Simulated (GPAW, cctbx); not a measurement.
## NbAgO3: deformation density and structure factors from DFT

Question: by how much does bonding change the X-ray structure factors of NbAgO3, and what does a routine refinement make of it?

The structure was built from the perovskite structure type, with a starting volume within about 10 % of a database entry's, and then relaxed; it need not be the stable form. All numbers below are calculated.

**1. Find the equilibrium geometry**

The density hangs on the geometry, so cell and atoms are relaxed first, with the symmetry held. The cutoff is set higher than for the density because stress converges slowly with plane waves.

Settings: GPAW 26.7.0, PBE, 900 eV, 4×4×4 k-points, Fermi–Dirac width 0.05 eV, BFGS to 0.03 eV/Å.

```text
cell
1.0
     3.943854455    0.000000000    0.000000000
     0.000000000    3.943854455    0.000000000
     0.000000000    0.000000000    3.943854455
Ag Nb O
1 1 3
Direct
0.000000000 0.000000000 0.000000000
0.500000000 0.500000000 0.500000000
0.000000000 0.500000000 0.500000000
0.500000000 0.000000000 0.500000000
0.500000000 0.500000000 0.000000000
```

```console
$ OMP_NUM_THREADS=1 mpirun -n 4 gpaw python run.py > gpaw.log
```

```text
BFGS:    0      -37.983547        0.497490
BFGS:    1      -37.993442        0.429018
BFGS:    2      -38.022697        0.012665
cell  3.9848 3.9848 3.9848  90.00 90.00 90.00
volume 63.273 A^3, largest force 0.000 eV/A, largest stress 0.16 GPa
```

After 2 steps the volume has changed by +3.1 % and the energy by -0.039 eV; the largest stress left is 0.16 GPa. It took 19 s on 4 cores of Arm Neoverse V2 (shared host), peak memory 0.83 GiB.

Relaxed structure: Pm-3m (no. 221), a = 3.9848 Å, b = 3.9848 Å, c = 3.9848 Å, α = 90.00°, β = 90.00°, γ = 90.00°.

```
atom  mult.    x    y    z
 Ag1      1    0    0    0
 Nb1      1  1/2  1/2  1/2
  O1      3    0  1/2  1/2
```

**2. Density and charge transfer**

X-rays see the whole electron density, so the PAW density is rebuilt with its core regions. Subtracting spherical free atoms from the same code cancels the cores and leaves the deformation density Δρ, the part due to bonding.

Settings: PBE, 550 eV, 5×5×5 k-points, Fermi–Dirac width 0.05 eV; primitive cell of 5 atoms.

```console
$ OMP_NUM_THREADS=1 mpirun -n 4 gpaw python run.py > gpaw.log
```

```text
|iter:   1|       0s |  -46.326692 | -0.17 |       |
|iter:   2|       0s |  -43.704277 | -1.72 | -0.87 |
|iter:   3|       1s |  -37.701109 | -0.38 | -0.93 |
...
|iter:   8|       2s |  -37.466315c| -5.72 | -3.29 |
|iter:   9|       3s |  -37.466314c| -6.44 | -3.72 |
|iter:  10|       3s |  -37.466313c| -7.64c| -4.49c|
```

```text
grid (48, 48, 48)  electrons 112.000  moved by bonding 1.531 e
deformation density beyond 0.5 A of the nuclei: max 0.327, min -0.246 e/A^3
atom        x       y       z   Voronoi charge  moment
Ag1    0.0000  0.0000  0.0000      0.388       0.00
Nb2    0.5000  0.5000  0.5000      0.844       0.00
O 3    0.0000  0.5000  0.5000     -0.411       0.00
O 4    0.5000  0.0000  0.5000     -0.411       0.00
O 5    0.5000  0.5000  0.0000     -0.411       0.00
mean inner potential of superposed free atoms 19.227 V
total magnetic moment 0.000 muB
```

Deformation density in a plane through the shortest contact of the Nb atom at the origin, in 0.01 e/Å³ (clipped at ±99); x from -1.6 to 3.6 Å, y from 2.4 down to -2.4 Å:

```text
 -2  -1   4  12  24   .  16   6   0  -1  -1  -1  -1   1   7  20
 -1   0   5   9   .   .   8   5   0  -1  -2  -2  -1   1   5   .
 -2  -1   4  13   .   .  16   6   0  -1  -2  -2  -1   1   7  20
  0  -1   0   7  17  18   9   1  -1   0   0   0  -1  -1   2  12
  6   2  -6 -14 -11  -9 -15  -8   0   6   5   5   5  -2 -11 -14
 19  14  -8 -19   1   . -17 -13  10  20   .  11  19   5 -17 -12
  .  23  -4  -2   .   .   5  -8  18  30   .   .  32  12  -9   .
 19  14  -8 -19   1   . -17 -13  10  20   .  11  19   5 -17 -12
  6   2  -6 -14 -11  -9 -15  -8   0   6   5   5   5  -2 -11 -14
  0  -1   0   7  17  18   9   1  -1   0   0   0  -1  -1   2  12
 -2  -1   4  13   .   .  16   6   0  -1  -2  -2  -1   1   7  20
 -1   0   5   9   .   .   8   5   0  -1  -2  -2  -1   1   5   .
 -2  -1   4  12  24   .  16   6   0  -1  -1  -1  -1   1   7  20
```

Atoms in or within 0.15 Å of the plane: Nb (0.0, 0.0), O (2.0, 0.0), O (0.0, 2.0), O (0.0, -2.0) Å. Dots mark points within about 0.45 Å of a nucleus; large values next to them are atomic features.

O gains most (-0.41 e) and Nb loses most (+0.84 e), as electronegativity suggests. Such charges fall far short of formal ones, since overlapping free atoms already put density on their neighbours. Along the shortest contact from the Nb atom at the map's origin, Nb–O at 1.99 Å, Δρ is +0.04 e/Å³ at the midpoint and highest, +0.33, 1.41 Å from Nb (points within 0.5 Å of a nucleus left out): little sits at the middle, as in a polar contact, whose build-up shifts to the more electronegative atom. At the midpoints of other shortest contacts it is -0.02 (Ag–O, 2.82 Å) e/Å³. Point values carry grid noise of about 0.01 e/Å³. The run needed 10 iterations, 8.2 s.

**3. Structure factors**

The Fourier components of Δρ, added to those of the free atoms, give the static X-ray structure factors; the Mott–Bethe relation turns them into the Fourier components V of the potential that fast electrons feel.

```text
static structure factors of the conventional cell: F in electrons, V (Mott-Bethe) in volts
   h  k  l      d  |F| table  |F| free   |F| DFT   change   |V| free  |V| DFT  change %
   0  1  0  3.9848     0.518     0.487     0.537    0.050     1.740    1.682     -3.3
   0  1  1  2.8177    66.950    66.908    66.248   -0.659     7.530    7.909      5.0
   1  1  1  2.3006    21.660    21.513    22.541    1.027     3.254    2.860    -12.1
   0  2  0  1.9924    79.382    79.218    79.759    0.541     9.427    9.271     -1.7
   0  2  1  1.7821     0.565     0.551     0.517   -0.034     0.587    0.579     -1.3
   1  2  1  1.6268    55.450    55.439    55.351   -0.088     4.709    4.725      0.4
   0  2  2  1.4088    65.572    65.614    65.771    0.157     6.670    6.647     -0.3
   1  2  2  1.3283     0.669     0.624     0.677    0.053     0.335    0.342      2.0
   0  3  0  1.3283     0.669     0.624     0.231   -0.393     0.335    0.285    -15.0
   0  3  1  1.2601    48.963    49.029    49.323    0.293     3.562    3.529     -0.9
   1  3  1  1.2015    12.125    12.131    11.989   -0.141     1.869    1.883      0.8
   2  2  2  1.1503    57.576    57.694    57.689   -0.005     5.205    5.206      0.0
   0  3  2  1.1052     0.575     0.565     0.427   -0.138     0.227    0.215     -5.4
   1  3  2  1.0650    44.709    44.773    44.839    0.066     2.894    2.889     -0.2
```

The largest X-ray change is +1.03 e on 111, 4.8 % of |F|. For electrons V goes as (Z − F)/g², and among components above 0.1 V the largest relative change is this: |V| of 030 moves by -15.0 % (0.34 to 0.28 V) against -63.0 % in |F|. The last three rows change by 0.14 e or less, against 1.03 e at the top: the effect is concentrated at low angle. The tabulated Hartree–Fock atoms differ from the free DFT atoms by up to 0.16 e, so the choice of reference atom matters too.

**4. Refining ordinary atoms against data with bonding**

Routine crystallography fits spherical atoms. To see the bias, intensities are simulated from tabulated atoms plus the DFT change ΔF, so that bonding alone can misfit (4138 reflections of the full sphere, merged to the counts below, to 0.4 Å, 1 % proportional noise plus counting noise, assumed isotropic U as listed, Δρ smeared by the mean U) and refined with cctbx over different ranges.

| range | data | R1 | GooF | U Ag1 (true 0.0075) | U Nb1 (true 0.0079) | U O1 (true 0.0131) | largest shift (Å) | Δρ max, min (e/Å³) |
| --- | --- | --- | --- | --- | --- | --- | --- | --- |
| all data | 140 | 0.0044 | 1.92 | 0.0075 | 0.0079 | 0.0131 | 0.0000 | 0.32, -0.33 |
| low resolution, d > 0.84 | 23 | 0.0064 | 4.28 | 0.0075 | 0.0078 | 0.0130 | 0.0000 | 0.29, -0.18 |
| high order, d < 0.75 | 110 | 0.0030 | 1.02 | 0.0075 | 0.0079 | 0.0131 | 0.0000 | 0.13, -0.16 |
| occupancies free, d > 0.7 | 34 | 0.0056 | 2.99 | 0.0076 | 0.0078 | 0.0150 | 0.0000 | 0.17, -0.20 |

With all data GooF is 1.92, so the misfit of spherical atoms stands above the noise; the top residual peak lies 0.37 Å from O and 1.62 Å from Nb. No U is off by more than 3 s.u. at low resolution. Symmetry fixes every coordinate, so the shifts are zero by construction. With Ag1 held at 1 and the scale free, the other occupancies refine to Nb1 0.997(0.003) and O1 1.043(0.012), on sites that are all full: they absorb part of the misfit, and only ratios to the fixed site mean anything.

**5. Answer**

Bonding moves 1.53 e in the primitive cell of NbAgO3 and changes the structure factors of the conventional cell in the table above by at most 1.03 e (111, 4.8 %). The shortest bond, Nb–O, has Δρ = +0.04 e/Å³ at its midpoint, low for a shared bond; with the charge transfer this is a polar contact. With all data GooF is 1.92, so the misfit of spherical atoms stands above the noise. Limits: static density, frozen cores, no spin–orbit coupling.

[Outputs are excerpts: Python notices, other lines and further rows are left out; steps that failed or that the build refused (PBEsol, TPSS) are not shown.]

[Logs are printed without paths, hosts, clocks, repeated set-up lines and the standing remarks that a program may print on its own settings, such as how far it seeks lower states.]
